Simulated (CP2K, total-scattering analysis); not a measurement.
**PbCl2: neutron weights and totals by hand**

A simulated model of PbCl2 at 850 K, fixed volume, from ab initio molecular dynamics with CP2K (LDA, Gaussian and plane waves, DZVP-MOLOPT-SR basis, GTH potentials, 280 Ry, CSVR thermostat, no spin, fixed volume). The average runs over 3.5 ps of 72 atoms, so shells between rare elements are rough. Mean temperature 852 K, largest m.s.d. 7.34 Å², energy drift -2 meV an atom (last third less first, no steady trend); the first quarter of the run is discarded. Preparation: a classical melt of ZrO2 with the elements renamed and the cell rescaled, then 1.3 ps at 980 K with a cheaper basis (mean temperature of the first stage 936 K), too short to forget the start in full. It is a liquid. Spin–orbit coupling is left out. Atom fractions Pb 0.3333, Cl 0.6667; masses Pb 207.200, Cl 35.450 u; density 4.9000 g/cm³; coherent lengths Pb 9.4024, Cl 9.5792 fm. Faber–Ziman partials at a few Q:

| Q (Å⁻¹) | S Pb–Pb | S Cl–Cl | S Pb–Cl |
| --- | --- | --- | --- |
| 2.20 | 0.191 | 1.726 | 1.278 |
| 2.30 | 0.355 | 1.500 | 1.580 |
| 4.90 | 1.028 | 0.934 | 1.229 |

The pair function g(PbCl), r in Å, every 0.06 Å up to its first minimum: 2.31 0.04, 2.37 0.13, 2.43 0.51, 2.49 1.20, 2.55 2.20, 2.61 2.92, 2.67 3.54, 2.73 3.87, 2.79 3.84, 2.85 3.73, 2.91 3.63, 2.97 3.05, 3.03 2.72, 3.09 2.24, 3.15 2.03, 3.21 1.71, 3.27 1.33, 3.33 1.09, 3.39 1.00, 3.45 0.99, 3.51 0.87, 3.57 0.80, 3.63 0.64, 3.69 0.66, 3.75 0.52, 3.81 0.51, 3.87 0.53, 3.93 0.50, 3.99 0.48.

**Tasks.** (a) The number density. (b) The neutron weights. (c) The neutron S(Q) at the listed Q. (d) The Bhatia–Thornton terms S_NN and S_CC there. (e) The number of Cl around Pb.

(a) The mean mass is 0.3333×207.200 + 0.6667×35.450 = 92.694 u, so ρ₀ = 4.9000/(92.694 × 1.66054) = 0.03183 Å⁻³.

(b) ⟨b⟩ = 0.3333×9.4024 + 0.6667×9.5792 = 9.520 fm. The weight of a pair is ci cj bi bj (2 − δij)/⟨b⟩²: Pb–Pb 0.108, Cl–Cl 0.450, Pb–Cl 0.442; they sum to 1.000.

(c) S = 1 + Σ w (Sij − 1). At 2.20 Å⁻¹: 1 − 0.088 + 0.327 + 0.123 = 1.362; Cl–Cl pushes up most; Pb–Pb pulls down most. At 2.30 Å⁻¹: 1 − 0.070 + 0.225 + 0.256 = 1.411; Pb–Cl pushes up most; Pb–Pb pulls down most. At 4.90 Å⁻¹: 1 + 0.003 − 0.030 + 0.101 = 1.074; Pb–Cl pushes up most; Cl–Cl pulls down most.

(d) S_NN = c₁²S₁₁ + c₂²S₂₂ + 2c₁c₂S₁₂ and S_CC = c₁c₂[1 + c₁c₂(S₁₁ + S₂₂ − 2S₁₂)], with 1 = Pb: 2.20 Å⁻¹: S_NN = 1.36, S_CC/(c₁c₂) = 0.86; 2.30 Å⁻¹: S_NN = 1.41, S_CC/(c₁c₂) = 0.71; 4.90 Å⁻¹: S_NN = 1.08, S_CC/(c₁c₂) = 0.89. A random mixture has S_CC/(c₁c₂) = 1; a value well above it means concentration waves of period 2π/Q: alternation near the main peak or below it, clustering toward Q = 0.

(e) n = 4πρ₀ c(Cl) Σ r² g Δr. The sum Σ r² g over the listed points is 427.4 Å², so n = 4π × 0.03183 × 0.6667 × 427.4 × 0.06 = 6.84; counting pairs in the frames up to 4.04 Å gives 6.90; the coarse grid accounts for the difference. By balance, each Cl has n c(Pb)/c(Cl) = 3.42 Pb.

Measured cost of this study's runs, whether or not they are used above (CP2K, dynamics, LDA, PbCl2, 72 atoms), all on 4 MPI ranks of Arm Neoverse V2, shared host:

| basis | wall time |
| --- | --- |
| SZV | 14 min |
| DZVP | 1.5 h |
